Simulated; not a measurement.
Records of electronic-structure calculations.

```
Phonons of Mo3AuN antiperovskite
1.0
     4.08471    0.00000    0.00000
     0.00000    4.08471    0.00000
     0.00000    0.00000    4.08471
Au Mo N
1 3 1
Direct
  0.00000 0.00000 0.00000
  0.50000 0.50000 0.00000
  0.50000 0.00000 0.50000
  0.00000 0.50000 0.50000
  0.50000 0.50000 0.50000
# method: DFT PBEsol, scalar-relativistic, plane waves, PAW
# program: unnamed code
# settings of one run: cutoff 420 eV, 6×6×6 k-mesh, Methfessel-Paxton occupations, smearing width 0.2 eV, 2×2×2 q-mesh
# cost: 4 runs, 3.5 min in all on 4 threads of Arm Neoverse V1, shared host (the runs of this entry)
# notes: The structure was built from a prototype and need not be the compound’s stable phase. The program’s warnings: vibrations at or below zero. No spin–orbit coupling, which matters for Au. The structure is a hand-built model. The structure was built by hand as an ordered model, and its stability against other phases was not tested.
# phonon run of the rows without a label of their own: PBEsol, q 2×2×2, k 6×6×6
# softest mode on the q mesh: -97.4 cm⁻¹ at q = (0, 0, 0)
# highest frequency, solved or plainly interpolated: 708 cm⁻¹
```

[Logs are printed without paths, hosts, clocks, repeated set-up lines and the standing remarks that a program may print on its own settings, such as how far it seeks lower states.]

[Hosts, paths, dates, database ids (printed as entryN), source tags and the programs' standing remarks are cut or masked in the printed files.]
